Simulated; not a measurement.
**What other settings do to the phonons of Mo2CO2 monolayer**

Which inputs matter for the phonons of Mo2CO2 monolayer, and which break the run?

Main program and level: unnamed code; DFT PBE, scalar-relativistic, plane waves, PAW; PAW set soft_1.

## 1. Set-up

The cell holds 5 atoms: 1 C, 2 Mo and 2 O. Cell: a = 3.093 Å, b = 3.093 Å, c = 32.600 Å, α = 90.0°, β = 90.0°, γ = 120.0°. Vacuum lies along c.

## 2. Zone-centre response

The cell comes from relaxations at this level that are not shown. The zone centre comes first: it holds the modes that light can see, as far as symmetry allows. No field response is asked, since the mesh shows no gap.

input.yaml reads:

```yaml
crystal:
  lattice:
    - [3.0933938177, 0.0, 0.0]
    - [-1.5466969089, 2.67895763, 0.0]
    - [0.0, 0.0, 32.6]
  atoms:
    - { symbol: C, position: [0.0, 0.0, 0.3067484663] }
    - { symbol: Mo, position: [0.3333333333, 0.6666666667, 0.3409941963] }
    - { symbol: Mo, position: [0.6666666667, 0.3333333333, 0.2725027363] }
    - { symbol: O, position: [0.6666666667, 0.3333333333, 0.3752807339] }
    - { symbol: O, position: [0.3333333333, 0.6666666667, 0.2382161987] }
  periodic: [true, true, false]
kpoints:
  mp_grid: { grid: [18, 18, 1] }
hamiltonian:
  xc: pbe
  pseudopotentials: { kind: paw, paw: { folder: soft_1 } }
scf:
  occupations: { method: methfessel_paxton, width: 0.2 }
output:
  eigenvalues: true
phonons:
  method: dfpt
```

Started as:

```bash
$ dft run input.yaml --threads 4 --pin off --max-ram 16384MiB --backend cpu --events-out ev --progress --plain --runs-dir out
```

Numbers of over 12 decimals in the logs are rounded to 6 here.

Log:

```text
Warning: crystal.symmetry: narrowed to the stabiliser of the run's FFT grids — unitary ops 12 → 6. A phonons.method: dfpt run fills in the rows of the dynamical matrix that it does not solve by its symmetry operations, which is exact only for operations that map its FFT grids onto themselves: filled in by any other, the frequencies could depend on the order in which like atoms are typed, or, by more than the grids' own error, on where the crystal sits among the grids' points. Excluded: 6 operations. The run can therefore solve more perturbations, solve them on more k-points, or both, and cost more. [rest of the remark cut]
Engine: dft, aarch64-unknown-linux-gnu
Pseudopotentials: kind: paw
Pseudopotential: C, paw, valence charge 4, recommended cutoff 420 eV (normal), soft_1/C.paw
Pseudopotential: Mo, paw, valence charge 14, recommended cutoff 420 eV (normal), soft_1/Mo.paw
Pseudopotential: O, paw, valence charge 6, recommended cutoff 420 eV (normal), soft_1/O.paw
Functional definition: PBE
  parameter kappa = 0.804
  parameter beta = 0.066725
  exchange = pbe_x(kappa = kappa, mu = beta*pi^2/3)
  correlation = pbe_c(beta = beta)
Crystal: 5 atoms, lattice volume = 270.159 Å³
Basis set: ecut = 420 eV, 5257 PW (Γ), exchange–correlation on 48×48×450 points (8 copies of the dense FFT grid, shifted against one another)
Bands: 27, of which v1, the nominal top of the filled ones, is band 22 counted from 1 (21 counted from 0)
Symmetry: 12 space group operations
k-points: 91 of 324 (irreducible under 2 space group operations, time reversal used)
Non-local potential: C, projectors of the file, l = 0: 2, l = 1: 2, l = 2: 1
Non-local potential: Mo, projectors of the file, l = 0: 3, l = 1: 2, l = 2: 2, l = 3: 1
Non-local potential: O, projectors of the file, l = 0: 2, l = 1: 2, l = 2: 1
PAW form: soft (Blöchl's): semilocal exchange-correlation on the pseudo side does not see the compensation charge
PAW one-centre angular grid: C, 110 points (default); XC on 64 Gauss nodes
PAW one-centre angular grid: Mo, 590 points (default); XC on 64 Gauss nodes
PAW one-centre angular grid: O, 110 points (default); XC on 64 Gauss nodes
Initial density: superposition of atomic densities (neutral atoms: chi_scale 0, normalization atom)
Initial wavefunctions: pseudopotential atomic-orbital guess
Functional: x = pbe(κ = 0.804, μ = 0.219515), c = pbe(β = 0.066725)
SCF iter   1: F=—  HF=-11307.326590 eV  |F-HF|=—  |Δ(HF+E_count)|=         —  Δρ=1.07e-1  dr2=3.91e1  ethr=3.10e-3  ⟨swp⟩=11.9  Hψ=18642  notcnv=0
preconditioner: auto → LDOS  [metal: Δε(μ)=0.080 eV  Ē_g=10.936 eV  σ=0.200 eV  W_gap=0.32  n_scr=20 (ndim 8)  ℏωp=12.0 eV  f_vac=0.768  D(μ)=1.40/eV (n_scr^D=10)  β→1.0]
SCF iter   2: F=—  HF=-11309.439907 eV  |F-HF|=—  |Δ(HF+E_count)|=    2.11e0  S|Δr|=    0.00e0  Δρ=1.82e-1  dr2=1.14e2  ethr=3.10e-3  ⟨swp⟩=6.2  Hψ=10495  notcnv=0  defer=11  recentre
SCF iter   3: F=—  HF=-11298.521582 eV  |F-HF|=—  |Δ(HF+E_count)|=    1.09e1  S|Δr|=    0.00e0  Δρ=3.56e-2  dr2=5.03e0  ethr=3.10e-3  ⟨swp⟩=5.6  Hψ=9762  notcnv=0
SCF iter   4: F=—  HF=-11297.526081 eV  |F-HF|=—  |Δ(HF+E_count)|=   9.96e-1  S|Δr|=    0.00e0  Δρ=1.06e-2  dr2=3.97e-1  ethr=3.10e-3  ⟨swp⟩=3.7  Hψ=6522  notcnv=0
SCF iter   5: F=—  HF=-11297.476639 eV  |F-HF|=—  |Δ(HF+E_count)|=   4.94e-2  S|Δr|=    0.00e0  Δρ=3.07e-3  dr2=6.33e-2  ethr=9.02e-4  ⟨swp⟩=2.8  Hψ=5159  notcnv=0
SCF iter   6: F=—  HF=-11297.465783 eV  |F-HF|=—  |Δ(HF+E_count)|=   1.09e-2  S|Δr|=    0.00e0  Δρ=1.50e-3  dr2=8.42e-3  ethr=1.44e-4  ⟨swp⟩=3.6  Hψ=5084  notcnv=0
SCF iter   7: F=—  HF=-11297.464376 eV  |F-HF|=—  |Δ(HF+E_count)|=   1.41e-3  S|Δr|=    0.00e0  Δρ=1.08e-4  dr2=4.17e-5  ethr=1.91e-5  ⟨swp⟩=3.7  Hψ=5845  notcnv=0
SCF iter   8: F=—  HF=-11297.464398 eV  |F-HF|=—  |Δ(HF+E_count)|=   2.17e-5  S|Δr|=    0.00e0  Δρ=4.18e-5  dr2=3.41e-6  ethr=9.49e-8  ⟨swp⟩=4.2  Hψ=6865  notcnv=0
SCF iter   9: F=—  HF=-11297.464392 eV  |F-HF|=—  |Δ(HF+E_count)|=   5.76e-6  S|Δr|=    0.00e0  Δρ=8.21e-6  dr2=8.34e-8  ethr=7.76e-9  ⟨swp⟩=3.5  Hψ=6105  notcnv=0
SCF iter  10: F=—  HF=-11297.464393 eV  |F-HF|=—  |Δ(HF+E_count)|=   6.84e-7  S|Δr|=    0.00e0  Δρ=2.18e-6  dr2=1.23e-8  ethr=1.90e-10  ⟨swp⟩=4.0  Hψ=6608  notcnv=0
SCF iter  11: F=—  HF=-11297.464393 eV  |F-HF|=—  |Δ(HF+E_count)|=   3.19e-8  S|Δr|=    0.00e0  Δρ=3.79e-7  dr2=2.60e-10  ethr=2.79e-11  ⟨swp⟩=3.1  Hψ=4941  notcnv=0
SCF iter  12: F=—  HF=-11297.464393 eV  |F-HF|=—  |Δ(HF+E_count)|=   1.63e-9  S|Δr|=    0.00e0  Δρ=9.08e-8  dr2=1.65e-11  ethr=1.00e-12  ⟨swp⟩=4.1  Hψ=6825  notcnv=0
SCF iter  13: F=-11297.464393 eV  HF=-11297.464393 eV  |F-HF|=1.64e-11  |Δ(HF+E_count)|=  2.96e-10  S|Δr|=    0.00e0  Δρ=2.25e-8  dr2=9.27e-13  ethr=1.00e-12  ⟨swp⟩=15.8  Hψ=21729  notcnv=0
SCF 1 converged in 13 iterations: F = -11297.464393 eV  dr2 = 9.27e-13
  greatest PAW one-centre occupation: 0.999 electrons in one spin orbital (limit 2), on the Mo atom at site 2 (counted from 0), in its partial waves of l = 0
DFPT response loops at Γ: preconditioner auto → none (partly filled bands, converged f_vac=0.778); β = 0.50; Broyden in place of MSR1
SCF converged after 13 iterations
Stability not checked: this state was not tested for a lower state beside it, because cold or Methfessel-Paxton smearing, or corrected tetrahedra, fill the levels in a way that the test cannot read (fill_not_monotonic; see scf.lower_state_search)
Free energy (F): -11297.464393 eV
Harris-Foulkes:  -11297.464393 eV  (|F-HF|=1.64e-11)
Internal energy: -11297.469297 eV  (E = F + TS)
E sigma→0 (E₀):  -11297.465619 eV
Entropy (-TS):   0.004904 eV (0.981 meV/atom)
Fermi energy:    -6.341270 eV
Step filling:    the computed levels leave a gap of 0.0380 eV = 0.2 smearing widths at the electron count; against every level under it full and every level over it empty, smearing changes F+E_penalty+E_count by +2.772 meV and its σ→0 estimate by +1.546 meV
--- Per-component energies (eV) ---
  E_band       = -1162.786746
  E_kinetic    = 1265.561515
  E_local      = -137220.386987  (includes V_loc(G=0)·N_el)
  E_nonlocal   = 421.372007
  E_hartree    = 67729.902941
  E_xc         = -542.543282
  E_vxc        = -679.948752  (∫ρ·V_xc dr)
  E_paw        = -6845.869351  (= ΣΔE_a)
  E_vpaw       = -409.192113  (= ΣTr[D̂ρ^β])
  E_aug_tail   = 0.001640  (compensation charges beyond the density's cutoff)
  E_ewald      = 63894.492221
  E_smearing   = 0.004904  (= −TS)
  E_closure    = 0.000000  (closes the sum)
  Σ components = -11297.464393   (vs F -11297.464393, Δ=0.00e0)
--- Band table (eV; the first three rows and the last of 91) ---
  k-point 0: bands = [... 18 lower, -8.6395, -8.6395, -8.5585, -8.5585, -6.8900, -6.0146, -6.0146, -4.4443, ... 1 higher]
  k-point 1: bands = [... 18 lower, -9.0959, -8.6139, -8.2085, -8.1014, -6.8868, -5.9758, -5.9391, -4.4089, ... 1 higher]
  k-point 2: bands = [... 18 lower, -9.5307, -8.5610, -8.0945, -7.6708, -6.7476, -5.8354, -5.7886, -4.4754, ... 1 higher]
  k-point 90: bands = [... 18 lower, -10.2364, -9.7637, -7.5497, -6.7851, -5.9288, -5.0758, -4.7302, -4.3811, ... 1 higher]
--- Phonons (Γ-DFPT): 10 representative perturbations + reference, on 91 of 324 k-points (Σ response iterations 64) ---
  ASR residual: 6.762e-5 → 0.000e0 eV/Å²; symmetrization residual: 9.253e-6 eV/Å²
  The last average, over the group as it would stand without the narrowing to the FFT grids, took up to 1.364e-6 eV/Å² of the zone centre's force constants
  ASR residual per site (eV/Å²): 5.31e-6 6.67e-5 6.76e-5 1.67e-5 1.93e-5
  Γ frequencies (cm⁻¹): 0.00 0.00 0.00 157.78 157.78 267.85 301.28 301.28 336.10 336.10 516.12 530.16 623.07 732.42 732.42
  non-analytic LO–TO correction: not included (Born effective charges unavailable; polar crystals: no LO–TO splitting at Γ)
```

Elapsed: 5.9 min, on 4 threads of Arm Neoverse V1, shared host; peak memory 2.3 GiB; 23 min of CPU time.

In the SCF lines HF is the Harris–Foulkes energy and dr2 the Hartree energy of the density residual, in eV; the loop may stop once dr2 is under the threshold and the program's other checks hold. Hψ counts applications of the Hamiltonian.

This run has no spin polarisation, although Mo can carry a moment.

This step gave:

* gap on the k-mesh: 0 eV
* sum-rule residual before enforcement: 6.76e-5 eV/Å²
* point group: -3m
* area per atom: 1.657 Å²
* highest optical mode at the zone centre (no LO-TO term): 732.4 cm⁻¹
* lowest optical zone-centre mode: 157.8 cm⁻¹

Patterns of degenerate modes are one choice out of their space. The modes at Γ (shares of kinetic energy by element, %):

| mode | frequency (cm⁻¹) | symmetry | C % | Mo % | O % |
| --- | --- | --- | --- | --- | --- |
| 1 | 0.0 | acoustic | 5 | 81 | 14 |
| 2 | 0.0 | acoustic | 5 | 81 | 14 |
| 3 | 0.0 | acoustic | 5 | 81 | 14 |
| 4 | 157.8 | Eg | 0 | 97 | 3 |
| 5 | 157.8 | Eg | 0 | 97 | 3 |
| 6 | 267.9 | A1g | 0 | 86 | 14 |
| 7 | 301.3 | Eu | 0 | 15 | 85 |
| 8 | 301.3 | Eu | 0 | 15 | 85 |
| 9 | 336.1 | Eg | 0 | 3 | 97 |
| 10 | 336.1 | Eg | 0 | 3 | 97 |
| 11 | 516.1 | A2u | 6 | 18 | 76 |
| 12 | 530.2 | A1g | 0 | 14 | 86 |
| 13 | 623.1 | A2u | 88 | 1 | 10 |
| 14 | 732.4 | Eu | 95 | 4 | 1 |
| 15 | 732.4 | Eu | 95 | 4 | 1 |

Displacements in mode 5 (157.8 cm⁻¹), the largest set to 1:
```
C1   0.00  0.00  0.00
Mo2 -1.00  0.12  0.00
Mo3  1.00 -0.12  0.00
O4  -0.41  0.05  0.00
O5   0.41 -0.05  0.00
```

Displacements in mode 14 (732.4 cm⁻¹), the largest set to 1:
```
C1   1.00  0.00  0.00
Mo2 -0.05  0.00  0.00
Mo3 -0.05  0.00  0.00
O4  -0.07  0.00  0.00
O5  -0.07  0.00  0.00
```

Before it was imposed, the acoustic sum rule was missed by 6.8e-5 eV/Å². Small misses are needed for a sound result but don't prove that mesh and cutoff are converged. The lowest optical mode is real, 158 cm⁻¹.

## 3. Response at finite wavevector

Stability and thermal properties need the whole zone. Linear response on a 4×4×1 q mesh gives force constants as far as a supercell of that size would.

input.yaml: that of step 2 with these lines changed.

```diff
@@ -13,3 +13,3 @@
 kpoints:
-  mp_grid: { grid: [18, 18, 1] }
+  mp_grid: { grid: [20, 20, 1] }
 hamiltonian:
@@ -23 +23,10 @@
   method: dfpt
+  qmesh: [4, 4, 1]
+  temperatures: { t_max: 1000, t_step: 50 }
+  qpath:
+    path:
+      - [0.0, 0.0, 0.0]
+      - [0.5, 0.0, 0.0]
+      - [0.33333333, 0.33333333, 0.0]
+      - [0.0, 0.0, 0.0]
+    npoints: 10
```

Log:

```text
[...]
Crystal: 5 atoms, lattice volume = 270.159 Å³
Basis set: ecut = 420 eV, 5257 PW (Γ), exchange–correlation on 48×48×450 points (8 copies of the dense FFT grid, shifted against one another)
Bands: 27, of which v1, the nominal top of the filled ones, is band 22 counted from 1 (21 counted from 0)
Symmetry: 12 space group operations
k-points: 44 of 400 (irreducible under 6 space group operations, time reversal used)
[...]
SCF iter   1: F=—  HF=-11307.328360 eV  |F-HF|=—  |Δ(HF+E_count)|=         —  Δρ=1.07e-1  dr2=3.91e1  ethr=3.10e-3  ⟨swp⟩=11.8  Hψ=8913  notcnv=0
[...]
SCF iter  16: F=-11297.463694 eV  HF=-11297.463694 eV  |F-HF|=5.64e-11  |Δ(HF+E_count)|=  8.19e-11  S|Δr|=    0.00e0  Δρ=1.21e-8  dr2=2.47e-13  ethr=1.00e-12  ⟨swp⟩=15.2  Hψ=10370  notcnv=0
SCF 1 converged in 16 iterations: F = -11297.463694 eV  dr2 = 2.47e-13
[...]
phonons: the bands overlap, so this run is a metal and interpolates without the dipole-dipole term. If the crystal is really an insulator or semiconductor, its LO-TO splitting is missing
NSCF: frozen V_eff on 44 k-points
[...]
DFPT response loops at q = (0, 0, 0) (fractional): preconditioner auto → none (partly filled bands, converged f_vac=0.778); β = 0.50; Broyden in place of MSR1
[...]
SCF converged after 16 iterations
[...]
Free energy (F): -11297.463694 eV
[...]
Internal energy: -11297.465212 eV  (E = F + TS)
E sigma→0 (E₀):  -11297.464074 eV
Entropy (-TS):   0.001518 eV (0.304 meV/atom)
Fermi energy:    -6.341152 eV
[...]
--- Band table (eV; the first three rows and the last of 44) ---
  k-point 0: bands = [... 18 lower, -8.6391, -8.6391, -8.5582, -8.5582, -6.8898, -6.0142, -6.0142, -4.4440, ... 1 higher]
  k-point 1: bands = [... 18 lower, -9.0480, -8.6232, -8.2347, -8.1487, -6.8898, -5.9832, -5.9517, -4.4087, ... 1 higher]
  k-point 2: bands = [... 18 lower, -9.4509, -8.5586, -8.0995, -7.7487, -6.7919, -5.8733, -5.8190, -4.4632, ... 1 higher]
  k-point 43: bands = [... 18 lower, -10.4381, -10.1452, -7.0590, -6.7172, -6.7131, -4.8866, -4.8014, -4.2189, ... 1 higher]
--- Phonons (Γ-DFPT): 10 representative perturbations + reference (Σ response iterations 55) ---
  ASR residual: 2.966e-5 → 0.000e0 eV/Å²; symmetrization residual: 7.480e-6 eV/Å²
[...]
ASR residual per site (eV/Å²): 2.49e-5 2.97e-5 2.94e-5 4.60e-6 5.06e-6
[...]
--- Phonons (arbitrary-q DFPT): 4 irreducible q on the 4×4×1 mesh ---
  q = [0.0000, 0.0000, 0.0000] (star 1, of the zone-centre solve; hermiticity 5.58e-7, symmetrization 5.02e-11, taken by the last average 3.80e-8): 0.00 0.00 0.00 149.60 149.60 267.35 300.79 300.79 329.78 329.78 515.88 529.28 622.33 732.28 732.28
  q = [0.0000, 0.2500, 0.0000] (star 6, 15 solved perturbations on 210 of 400 k-point pairs; hermiticity 3.97e-7, symmetrization 1.60e-10, taken by the last average 6.03e-8): -60.71 35.39 86.69 121.91 141.66 226.62 310.89 314.87 337.92 373.59 489.73 500.98 627.72 733.64 734.35
[...]
q = [0.2500, 0.2500, 0.0000] (star 6, 10 solved perturbations in 3050 linear systems a pass and spin channel, the states on 400 of 400 k-point pairs; hermiticity 3.66e-7, symmetrization 9.90e-11, taken by the last average 8.51e-8): -143.16 -89.85 82.90 125.42 162.40 251.65 303.49 350.73 365.45 370.76 470.51 474.75 614.13 728.36 742.43
  sum rule: each row above includes the acoustic sum rule's correction from the zone centre's row sums; it moved no ω² by more than (0.75 cm⁻¹)²
  mesh force constants: q→R imaginary residual 5.29e-18; ASR residual 2.966e-5 → 0.000e0 eV/Å²; symmetrization residual 1.421e-14 eV/Å²
  interpolated dispersion: 31 rows × 15 modes
  density of states and harmonic sums: on the 24×24×1 q-mesh, interpolated from the force constants of a 4×4×1 supercell (no non-analytic term)
  largest difference from the sums on the solved wave vectors: F 1.46e-2 eV, S 2.05e-5 and C_V 5.86e-6 eV/K
  zero-point energy: 0.311806 eV/cell   skipped modes (ω ≤ 0): 99, of them read as no rigid motion or as one in doubt: 96 (1.615e0 modes/cell left out, lowest -143.16 cm⁻¹)   left out of the sums: 1.08e-1 of the cell's modes: C_V's classical limit lies that fraction below 3 k_B per atom; for a crystal, a wire or a layer, F and S can be off by more, and a phonons.interpolated_qmesh denser along its periods is the remedy for the sampling
```

The job ended after 46 min (4 threads; peak memory 5.5 GiB; 3 h of CPU time).

This step gave:

| Item | Value |
| --- | --- |
| sum-rule residual before enforcement | 2.97e-5 eV/Å² |
| lowest frequency on the path | -143.9 cm⁻¹ |
| highest frequency on the path or at a solved wavevector | 742.4 cm⁻¹ |
| highest optical mode at the zone centre (no LO-TO term) | 732.3 cm⁻¹ |
| lowest optical zone-centre mode | 149.6 cm⁻¹ |
| lowest mode on the q mesh (acoustic modes at Γ apart) | -143.2 cm⁻¹ |

Frequencies (cm⁻¹) solved at each irreducible wavevector; negative means imaginary. Frequencies by wavevector, by row:

| q in reciprocal lattice units | star | mode 1 | mode 2 | mode 3 | mode 4 | mode 13 | mode 14 | mode 15 |
| --- | --- | --- | --- | --- | --- | --- | --- | --- |
| 0 0 0 | 1 | 0 | 0 | 0 | 149.6 | 622.3 | 732.3 | 732.3 |
| 0 0.25 0 | 6 | -60.7 | 35.4 | 86.7 | 121.9 | 627.7 | 733.6 | 734.4 |
| 0 -0.5 0 | 3 | -131.7 | -97.4 | 61.3 | 119.7 | 626.7 | 722.9 | 729.7 |
| 0.25 0.25 0 | 6 | -143.2 | -89.8 | 82.9 | 125.4 | 614.1 | 728.4 | 742.4 |

Symmetry leaves 4 wavevectors to solve. The lowest mode among them, the acoustic zeros apart, lies at q = (0.25, 0.25, 0) and is imaginary, 143.2i cm⁻¹, so the energy falls along it.

[end of part 1 of 2]

[Logs are printed without paths, hosts, clocks, repeated set-up lines and the standing remarks that a program may print on its own settings, such as how far it seeks lower states.]

[Hosts, paths, dates, database ids (printed as entryN), source tags and the programs' standing remarks are cut or masked in the printed files.]
